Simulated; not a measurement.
## Ge(110) slab, H on the bottom face, stepped (75 atoms): support functions against a reference

Aim: test how closely localised support functions follow the reference on Ge(110) slab, H on the bottom face, stepped (75 atoms), and at what cost. A setting counts as converged where the r.m.s. difference of forces stays under 1 % of the r.m.s. force.

Program: an electronic-structure code. Level of theory: Kohn-Sham DFT, PBE, PAW (set soft_2), plane waves. Results are calculated unless marked as measured.

## (1) The structure

The cell holds 75 atoms: 45 Ge and 30 H. Its edges and angles: a = 20.004 Å, b = 16.974 Å, c = 13.250 Å, α = 90.0°, β = 90.0°, γ = 90.0°. It derives from Ge (diamond-structure). Diamond-structure Ge (a = 5.658 Å), (110) slab of 2 atomic planes, 5 x 3 surface cells, H on the broken bonds of the bottom face, 10 Å of vacuum; the top repeat layer removed from part of the cell (two steps); displaced by a Gaussian of 0.02 Å. Regions: slab, 45 atoms (45 Ge); hydrogen, 30 atoms (30 H). Vacuum lies along c.

Before any run, some limits are plain. Beside vacuum, support functions can miss their usual error bounds without a warning. The main run has no spin polarisation, so any moments at edges, vacancies or dangling bonds can't form in it. The Brillouin zone is sampled at Γ only, in a cell whose shortest periodic width is 17 Å.

## (2) Plane-wave single point

The first run fixes the reference, at a cutoff of 420 eV.

input.yaml reads:

```yaml
crystal:
  lattice:
    - [20.00405, 0.0, 0.0]
    - [0.0, 16.974, 0.0]
    - [0.0, 0.0, 13.24964]
  atoms:
    - { symbol: Ge, position: [0.8989, 0.16697, 0.46977] }
    - { symbol: Ge, position: [0.99955, 0.08401, 0.4728] }
    - { symbol: Ge, position: [0.00016, 0.00081, 0.6254] }
    - { symbol: Ge, position: [0.10122, 0.16791, 0.47371] }
    - { symbol: Ge, position: [0.20073, 0.08437, 0.47342] }
    - { symbol: Ge, position: [0.20034, 0.00202, 0.62361] }
    - { symbol: Ge, position: [0.1003, 0.2507, 0.62118] }
    - { symbol: Ge, position: [0.89997, 0.50151, 0.47147] }
    - { symbol: Ge, position: [0.00107, 0.41862, 0.47121] }
    - { symbol: Ge, position: [0.99999, 0.33265, 0.62237] }
    - { symbol: Ge, position: [0.30002, 0.16706, 0.47066] }
    - { symbol: Ge, position: [0.39909, 0.08491, 0.47188] }
    - { symbol: Ge, position: [0.39911, 0.00107, 0.62171] }
    - { symbol: Ge, position: [0.30152, 0.25295, 0.62559] }
    - { symbol: Ge, position: [0.09919, 0.50156, 0.47149] }
    - { symbol: Ge, position: [0.19989, 0.41786, 0.47304] }
    - { symbol: Ge, position: [0.19915, 0.33455, 0.62242] }
    - { symbol: Ge, position: [0.10156, 0.5862, 0.62128] }
    - { symbol: Ge, position: [0.8997, 0.83266, 0.46902] }
    - { symbol: Ge, position: [0.00168, 0.75103, 0.47226] }
    - { symbol: Ge, position: [0.99801, 0.66639, 0.62465] }
    - { symbol: Ge, position: [0.50034, 0.16672, 0.46913] }
    - { symbol: Ge, position: [0.59761, 0.0816, 0.47284] }
    - { symbol: Ge, position: [0.30024, 0.49934, 0.46991] }
    - { symbol: Ge, position: [0.40018, 0.41773, 0.47237] }
    - { symbol: Ge, position: [0.39912, 0.33443, 0.62347] }
    - { symbol: Ge, position: [0.30176, 0.58375, 0.62163] }
    - { symbol: Ge, position: [0.09895, 0.83251, 0.47263] }
    - { symbol: Ge, position: [0.20026, 0.75204, 0.47297] }
    - { symbol: Ge, position: [0.19938, 0.66972, 0.62158] }
    - { symbol: Ge, position: [0.10002, 0.91672, 0.62148] }
    - { symbol: Ge, position: [0.69955, 0.16939, 0.47068] }
    - { symbol: Ge, position: [0.80089, 0.08233, 0.46954] }
    - { symbol: Ge, position: [0.50039, 0.49946, 0.47115] }
    - { symbol: Ge, position: [0.59797, 0.41666, 0.47149] }
    - { symbol: Ge, position: [0.2993, 0.83583, 0.47226] }
    - { symbol: Ge, position: [0.40036, 0.75082, 0.47453] }
    - { symbol: Ge, position: [0.39977, 0.66814, 0.62419] }
    - { symbol: Ge, position: [0.29931, 0.9181, 0.62308] }
    - { symbol: Ge, position: [0.6982, 0.5022, 0.47307] }
    - { symbol: Ge, position: [0.80013, 0.41709, 0.47013] }
    - { symbol: Ge, position: [0.49915, 0.83481, 0.47129] }
    - { symbol: Ge, position: [0.60104, 0.74988, 0.47265] }
    - { symbol: Ge, position: [0.70012, 0.83585, 0.47398] }
    - { symbol: Ge, position: [0.7985, 0.74977, 0.47115] }
    - { symbol: H, position: [0.89916, 0.21978, 0.37789] }
    - { symbol: H, position: [0.00019, 0.03225, 0.37895] }
    - { symbol: H, position: [0.10012, 0.21986, 0.37555] }
    - { symbol: H, position: [0.19946, 0.03299, 0.3785] }
    - { symbol: H, position: [0.89999, 0.5541, 0.37678] }
    - { symbol: H, position: [0.99926, 0.36433, 0.37922] }
    - { symbol: H, position: [0.30045, 0.21979, 0.3776] }
    - { symbol: H, position: [0.40097, 0.03226, 0.37713] }
    - { symbol: H, position: [0.10053, 0.55084, 0.37849] }
    - { symbol: H, position: [0.19906, 0.36364, 0.37751] }
    - { symbol: H, position: [0.89945, 0.88632, 0.37774] }
    - { symbol: H, position: [0.99991, 0.69748, 0.37666] }
    - { symbol: H, position: [0.49955, 0.21786, 0.37993] }
    - { symbol: H, position: [0.60094, 0.03227, 0.37958] }
    - { symbol: H, position: [0.29932, 0.55442, 0.37793] }
    - { symbol: H, position: [0.40002, 0.36592, 0.37527] }
    - { symbol: H, position: [0.10121, 0.88547, 0.37898] }
    - { symbol: H, position: [0.20082, 0.69938, 0.37845] }
    - { symbol: H, position: [0.69959, 0.21879, 0.37599] }
    - { symbol: H, position: [0.80027, 0.03165, 0.37839] }
    - { symbol: H, position: [0.49993, 0.55266, 0.37562] }
    - { symbol: H, position: [0.59974, 0.36661, 0.37764] }
    - { symbol: H, position: [0.30007, 0.88797, 0.37604] }
    - { symbol: H, position: [0.40039, 0.70194, 0.3772] }
    - { symbol: H, position: [0.70063, 0.55113, 0.37741] }
    - { symbol: H, position: [0.79924, 0.36719, 0.37503] }
    - { symbol: H, position: [0.50092, 0.88683, 0.37581] }
    - { symbol: H, position: [0.59898, 0.69941, 0.37751] }
    - { symbol: H, position: [0.70002, 0.88689, 0.37672] }
    - { symbol: H, position: [0.79885, 0.69953, 0.37418] }
kpoints:
  mp_grid: { grid: [1, 1, 1] }
hamiltonian:
  xc: pbe
scf:
  occupations: { method: fermi_dirac, width: 0.025 }
output:
  forces: true
  populations: true
  dos:
    method: { smearing: { sigma: 0.08 } }
    de: 0.1
    projected:
      site_lists:
        Ge: [Ge]
        H: [H]
        slab: [0, 1, 2, 3, 4, 5, 6, 7, 8, 9, 10, 11, 12, 13, 14, 15, 16, 17, 18, 19, 20, 21, 22, 23, 24, 25, 26, 27, 28, 29, 30, 31, 32, 33, 34, 35, 36, 37, 38, 39, 40, 41, 42, 43, 44]
        hydrogen: [45, 46, 47, 48, 49, 50, 51, 52, 53, 54, 55, 56, 57, 58, 59, 60, 61, 62, 63, 64, 65, 66, 67, 68, 69, 70, 71, 72, 73, 74]
  eigenvalues: true
  write_density: true
  write_potential: true
  volumetric_format: npy
```

Command:

```
$ dft run input.yaml --threads 4 --pin off --max-ram 8192MiB --backend cpu --events-out ev --progress --plain --runs-dir out
```

Numbers of over 12 decimals in the logs are rounded to 6 here.

The program printed:

```text
Engine: dft, aarch64-unknown-linux-gnu
Pseudopotentials: kind: paw
Pseudopotential: Ge, paw, valence charge 14, recommended cutoff 420 eV (normal), Ge.paw
Pseudopotential: H, paw, valence charge 1, recommended cutoff 420 eV (normal), H.paw
[... 5 lines on functional and potentials left out ...]
Crystal: 75 atoms, lattice volume = 4498.899 Å³
Basis set: ecut = 420 eV, 87935 PW (Γ), exchange–correlation on 270×240×180 points (8 copies of the dense FFT grid, shifted against one another)
Bands: 405, of which v1, the nominal top of the filled ones, is band 330 counted from 1 (329 counted from 0)
Symmetry: 1 space group operations
Space group: P1 (ITA 1), of the structure as read, at distance tolerance 1.7e-4 Å
k-points: 1
[... 5 lines on functional and potentials left out ...]
Initial density: superposition of atomic densities (neutral atoms: chi_scale 0, normalization atom), corrected by the library's trained network
Initial wavefunctions: pseudopotential atomic-orbital guess
Functional: x = pbe(κ = 0.804, μ = 0.219515), c = pbe(β = 0.066725)
SCF iter   1: F=—  HF=-193702.518386 eV  |F-HF|=—  |Δ(HF+E_count)|=         —  Δρ=4.49e-3  dr2=6.80e0  ethr=1.77e-3  ⟨swp⟩=6.0  Hψ=1487  notcnv=0  defer=32
preconditioner: auto → LDOS  [metal: Δε(μ)=0.012 eV  Ē_g=7.917 eV  σ=0.025 eV  W_gap=0.12  n_scr=602 (ndim 8)  ℏωp=8.0 eV  f_vac=0.619  D(μ)=87.64/eV (n_scr^D=498)  β→1.0]
SCF iter   2: F=—  HF=-193702.303922 eV  |F-HF|=—  |Δ(HF+E_count)|=   2.14e-1  Δρ=3.26e-3  dr2=1.11e0  ethr=1.03e-3  ⟨swp⟩=2.0  Hψ=477  notcnv=0  defer=57
SCF iter   3: F=—  HF=-193702.236914 eV  |F-HF|=—  |Δ(HF+E_count)|=   6.70e-2  Δρ=1.21e-3  dr2=1.76e-1  ethr=1.68e-4  ⟨swp⟩=3.0  Hψ=453  notcnv=0  defer=57
SCF iter   4: F=—  HF=-193702.226333 eV  |F-HF|=—  |Δ(HF+E_count)|=   1.06e-2  Δρ=5.11e-4  dr2=4.23e-2  ethr=2.67e-5  ⟨swp⟩=2.0  Hψ=448  notcnv=0  defer=57
SCF iter   5: F=—  HF=-193702.227194 eV  |F-HF|=—  |Δ(HF+E_count)|=   8.61e-4  Δρ=3.13e-4  dr2=9.35e-3  ethr=6.41e-6  ⟨swp⟩=2.0  Hψ=657  notcnv=0  defer=57
SCF iter   6: F=—  HF=-193702.225677 eV  |F-HF|=—  |Δ(HF+E_count)|=   1.52e-3  Δρ=1.07e-4  dr2=1.78e-3  ethr=1.42e-6  ⟨swp⟩=2.0  Hψ=649  notcnv=0  defer=57
SCF iter   7: F=—  HF=-193702.225694 eV  |F-HF|=—  |Δ(HF+E_count)|=   1.66e-5  Δρ=4.92e-5  dr2=3.95e-4  ethr=2.70e-7  ⟨swp⟩=2.0  Hψ=386  notcnv=0  defer=57
SCF iter   8: F=—  HF=-193702.225680 eV  |F-HF|=—  |Δ(HF+E_count)|=   1.38e-5  Δρ=2.18e-5  dr2=1.10e-4  ethr=5.98e-8  ⟨swp⟩=2.0  Hψ=410  notcnv=0  defer=57
SCF iter   9: F=—  HF=-193702.225678 eV  |F-HF|=—  |Δ(HF+E_count)|=   2.65e-6  Δρ=1.18e-5  dr2=3.77e-5  ethr=1.67e-8  ⟨swp⟩=2.0  Hψ=651  notcnv=0  defer=57
SCF iter  10: F=—  HF=-193702.226124 eV  |F-HF|=—  |Δ(HF+E_count)|=   4.46e-4  Δρ=5.89e-6  dr2=5.81e-6  ethr=5.71e-9  ⟨swp⟩=2.0  Hψ=676  notcnv=0  defer=57
SCF iter  11: F=—  HF=-193702.226124 eV  |F-HF|=—  |Δ(HF+E_count)|=   1.60e-7  Δρ=2.58e-6  dr2=1.31e-6  ethr=8.80e-10  ⟨swp⟩=3.0  Hψ=680  notcnv=0  defer=57
SCF iter  12: F=—  HF=-193702.226124 eV  |F-HF|=—  |Δ(HF+E_count)|=   1.58e-7  Δρ=1.16e-6  dr2=1.92e-7  ethr=1.99e-10  ⟨swp⟩=2.0  Hψ=383  notcnv=0  defer=57
SCF iter  13: F=-193702.226124 eV  HF=-193702.226124 eV  |F-HF|=1.52e-8  |Δ(HF+E_count)|=   3.04e-8  Δρ=5.35e-7  dr2=3.94e-8  ethr=1.52e-11  ⟨swp⟩=19.0  Hψ=3229  notcnv=0
SCF 1 converged in 13 iterations: F = -193702.226124 eV  dr2 = 3.94e-8
  greatest PAW one-centre occupation: 0.998 electrons in one spin orbital (limit 2), on the Ge atom at site 20 (counted from 0), in its partial waves of l = 2
WARN: The output density's exchange-correlation potential varies sharply where the density is thin. Do not read a vacuum level from v_tot or v_xc, or from such a field of the output density. On a cell that repeats whose density bears no net charge and no dipole along the vacuum's axis use v_es (v_loc + v_h of the components); [...]
SCF converged after 13 iterations
Free energy (F): -193702.226124 eV
Harris-Foulkes:  -193702.226124 eV  (|F-HF|=1.52e-8)
Internal energy: -193702.061271 eV  (E = F + TS)
E sigma→0 (E₀):  -193702.143697 eV
Entropy (-TS):   -0.164853 eV (-2.198 meV/atom)
Fermi energy:    -1.874056 eV
--- Per-component energies (eV) ---
  E_band       = -13050.802717
  E_kinetic    = 5359.104900
  E_local      = -283490.437131  (includes V_loc(G=0)·N_el)
  E_nonlocal   = 18844.404817
  E_hartree    = 131723.116798
  E_xc         = -3618.951143
  E_vxc        = -3181.721273  (∫ρ·V_xc dr)
  E_paw        = -90869.443235  (= ΣΔE_a)
  E_vpaw       = -14028.341012  (= ΣTr[D̂ρ^β])
  E_aug_tail   = -0.023511  (compensation charges beyond the density's cutoff)
  E_ewald      = 28350.167234
  E_smearing   = -0.164853  (= −TS)
  E_closure    = 0.000000  (closes the sum)
  Σ components = -193702.226124   (vs F -193702.226124, Δ=0.00e0)
--- Forces (eV/Å), atoms counted from 1 ---
  atom   1  Ge     0.49749314    -0.00634183     1.07131334
  atom   2  Ge     0.28532019     0.13096921     0.32806025
  atom   3  Ge    -0.65594383    -0.25931036     0.52031459
  atom   4  Ge    -0.12306850    -0.30729484    -0.47319197
  atom   5  Ge    -0.08239052     0.12898891     0.01273424
  atom   6  Ge    -0.15681101    -0.01183245     0.44954672
  atom   7  Ge    -0.03229496     0.34391669    -0.01691402
  atom   8  Ge     0.43191277     0.28481238     0.83275245
  atom   9  Ge    -0.14545145    -0.14102747     0.33578636
  atom  10  Ge    -0.76420856    -0.26722247     0.41190676
  atom  11  Ge    -0.15029417    -0.00280593     0.65588881
  atom  12  Ge     0.10518593    -0.11622062    -0.02179642
  atom  13  Ge     0.73872030    -0.33662129     0.57465204
  atom  14  Ge    -0.36820253    -0.20954618    -0.58164397
[...]
atom  74  H     -0.00011961     0.07496498    -0.55733248
  atom  75  H      0.03669240    -0.24029356    -0.48850996
  max |Σ_I F_I| component: 8.12e-5 eV/Å
--- Band table (eV) ---
  k-point 0: bands = ["-26.2508", "-26.2362", "-26.2339", "-26.2264", [... 389 levels ...], "2.9996", "3.0896", "3.0928", "3.1018", "3.1608", "3.1700", "3.1837", "3.2118", "3.2209", "3.2408", "3.2519", "3.2943"]
--- Löwdin populations: 75 sites ---
  site symbol       q [e]
     0     Ge     13.9482
     1     Ge     13.9029
     2     Ge     13.9655
[...]
74      H      1.0213
  spilling = 0.003718 (of n_electrons = 660.000000)
```

Run time: 85 s. Hardware: 4 threads of Arm Neoverse V1, shared host; peak memory 4.8 GiB.

The program notes that the exchange-correlation potential is rough where the density is thin.

Read from the output:

- free energy: -193702.2261 eV
- free energy per atom: -2582.6963 eV/atom
- SCF cycles: 13
- r.m.s. force component: 0.4801 eV/Å
- longest force: 1.814 eV/Å
- Fermi energy: -1.874 eV
- levels partly filled by over 2 per cent: 8
- spilling of the projection: 0.003718

The r.m.s. force component of 0.48 eV/Å sets the scale for the differences below.

## (3) Support functions medium

With localised support functions most steps grow linearly with size, though the diagonalisation grows faster unless the density matrix is cut; this run measures error and cost at this size.

This step: Kohn-Sham DFT, PBE, PAW (set soft_2), localised support functions (medium).

input.yaml, the sections that differ from step 2:

```yaml
scf:
  occupations: { method: fermi_dirac, width: 0.025 }
  eigensolver: { kind: { support_functions: { accuracy: medium } } }
  mixing: { beta: 0.4 }
  max_iter: 150
output:
  forces: true
  eigenvalues: true
# crystal, kpoints, hamiltonian: as in step 2
```

The program printed:

```text
Warning: scf.eigensolver.kind.support_functions: disabling space-group detection — the functions' gradient is summed over unrotated k-points, so no spatial operation reduces the k-mesh or symmetrises the density; time reversal is kept, so that k and −k are solved as one point where they differ and the mesh holds both, and exact exchange and, on two spinor components, a DFT+U term hold to it where the run has them: [...]
settings of this run that can trade accuracy for cost: scf.eigensolver.kind.support_functions [...]
[...]
Crystal: 75 atoms, lattice volume = 4498.899 Å³
Basis set: ecut = 420 eV, 87935 PW (Γ), exchange–correlation on 270×240×180 points (8 copies of the dense FFT grid, shifted against one another)
Bands: 396, of which v1, the nominal top of the filled ones, is band 330 counted from 1 (329 counted from 0)
Symmetry: 1 space group operations
k-points: 1
[...]
SCF iter   1: F=—  HF=-193670.162502 eV  |F-HF|=—  |Δ(HF+E_count)|=         —  Δρ=2.85e-2  dr2=4.78e1  ethr=1.00e-1
[...]
SCF iter  15: F=—  HF=-193702.354944 eV  |F-HF|=—  |Δ(HF+E_count)|=   3.11e-4  Δρ=6.22e-6  dr2=1.50e-6  ethr=1.53e-9  κ⁻¹=2.1e-5(r=7)
SCF iter  16: F=-193702.355055 eV  HF=-193702.355035 eV  |F-HF|=2.04e-5  |Δ(HF+E_count)|=   9.04e-5  Δρ=2.35e-6  dr2=3.48e-7  ethr=2.28e-10
SCF 1 converged in 16 iterations: F = -193702.356030 eV  dr2 = 3.48e-7
[...]
SCF converged after 16 iterations
Stability not checked: this state was not tested for a lower state beside it, because the mixer in use, unlike msr1, does not test its closes by its own steps (another_mixer; see scf.mixing.algorithm and scf.lower_state_search)
Free energy (F): -193702.356030 eV
[...]
Internal energy: -193702.191208 eV  (E = F + TS)
E sigma→0 (E₀):  -193702.273619 eV
Entropy (-TS):   -0.164822 eV (-2.198 meV/atom)
Fermi energy:    -1.874151 eV
[...]
Σ components = -193702.356030   (vs F -193702.356030, Δ=0.00e0)
--- Forces (eV/Å), atoms counted from 1 ---
  atom   1  Ge     0.49743000    -0.00435854     1.06867016
  atom   2  Ge     0.28529018     0.12920578     0.32557026
  atom   3  Ge    -0.65591648    -0.25929122     0.52020503
  atom   4  Ge    -0.12303704    -0.30616685    -0.47492522
[...]
atom  75  H      0.03663234    -0.23865635    -0.48633080
  max |Σ_I F_I| component: 1.56e-3 eV/Å
--- Band table (eV) ---
[...]
```

It took 3.3 min on 4 threads; peak memory 5.4 GiB.

The program notes that the band table was not solved further than the SCF left it and it switched symmetry off. Further notices: vacuum switching off with vacuum.

Keys that differ from the reference: support_functions.accuracy = "medium", scf.max_iter = 150 and scf.mixing.beta = 0.4.

Forces differ from the reference by 1.6 meV/Å r.m.s., 0.33 % of their size, within a tolerance of 1 %; the energy by -1.7 meV/atom. It took 3.3 min and 16 cycles; the reference's time can't be set against it, since the two runs asked for unlike analyses. The two runs also began from different starting densities, which bears on cycles and time.

## (4) Support functions low

The cell is solved in localised support functions.

This step: Kohn-Sham DFT, PBE, PAW (set soft_2), localised support functions (low).

input.yaml, the sections that differ from step 3:

```yaml
scf:
  occupations: { method: fermi_dirac, width: 0.025 }
  eigensolver: { kind: { support_functions: { accuracy: low } } }
  mixing: { beta: 0.4 }
  max_iter: 150
# crystal, kpoints, hamiltonian, output: as in step 3
```

The program printed:

```text
[...]
Crystal: 75 atoms, lattice volume = 4498.899 Å³
Basis set: ecut = 420 eV, 87935 PW (Γ), exchange–correlation on 270×240×180 points (8 copies of the dense FFT grid, shifted against one another)
Bands: 396, of which v1, the nominal top of the filled ones, is band 330 counted from 1 (329 counted from 0)
Symmetry: 1 space group operations
k-points: 1
[...]
SCF iter   1: F=—  HF=-193670.746936 eV  |F-HF|=—  |Δ(HF+E_count)|=         —  Δρ=2.84e-2  dr2=4.74e1  ethr=1.00e-1
[...]
SCF iter  13: F=—  HF=-193702.353794 eV  |F-HF|=—  |Δ(HF+E_count)|=   1.08e-3  Δρ=1.91e-5  dr2=3.19e-5  ethr=1.53e-8  κ⁻¹=5.9e-5(r=7)
SCF iter  14: F=-193702.354808 eV  HF=-193702.354536 eV  |F-HF|=2.72e-4  |Δ(HF+E_count)|=   7.42e-4  Δρ=1.49e-5  dr2=9.92e-6  ethr=4.84e-9
SCF 1 converged in 14 iterations: F = -193702.356016 eV  dr2 = 9.92e-6
[...]
SCF converged after 14 iterations
[...]
Free energy (F): -193702.356016 eV
[...]
Internal energy: -193702.191199 eV  (E = F + TS)
E sigma→0 (E₀):  -193702.273608 eV
Entropy (-TS):   -0.164816 eV (-2.198 meV/atom)
Fermi energy:    -1.874259 eV
[...]
Σ components = -193702.356016   (vs F -193702.356016, Δ=0.00e0)
--- Forces (eV/Å), atoms counted from 1 ---
  atom   1  Ge     0.49735006    -0.00433378     1.06867011
  atom   2  Ge     0.28526082     0.12927656     0.32550228
  atom   3  Ge    -0.65598608    -0.25933703     0.52023742
  atom   4  Ge    -0.12300089    -0.30623572    -0.47499427
[...]
atom  75  H      0.03664653    -0.23854527    -0.48628117
  max |Σ_I F_I| component: 9.44e-4 eV/Å
--- Band table (eV) ---
[...]
```

Wall time 2.8 min (4 threads); peak memory 5.3 GiB; 11 min of CPU time.

Keys that differ from the reference: support_functions.accuracy = "low", scf.max_iter = 150 and scf.mixing.beta = 0.4.

Forces differ from the reference by 1.6 meV/Å r.m.s., 0.34 % of their size, within a tolerance of 1 %; the energy by -1.7 meV/atom. It took 2.8 min and 14 cycles; the reference's time can't be set against it, since the two runs asked for unlike analyses. The two runs also began from different starting densities, which bears on cycles and time.

(Part 1 of 3 ends here.)

[Logs are printed without paths, hosts, clocks, repeated set-up lines and the standing remarks that a program may print on its own settings, such as how far it seeks lower states.]

[Hosts, paths, dates, database ids (printed as entryN), source tags and the programs' standing remarks are cut or masked in the printed files.]
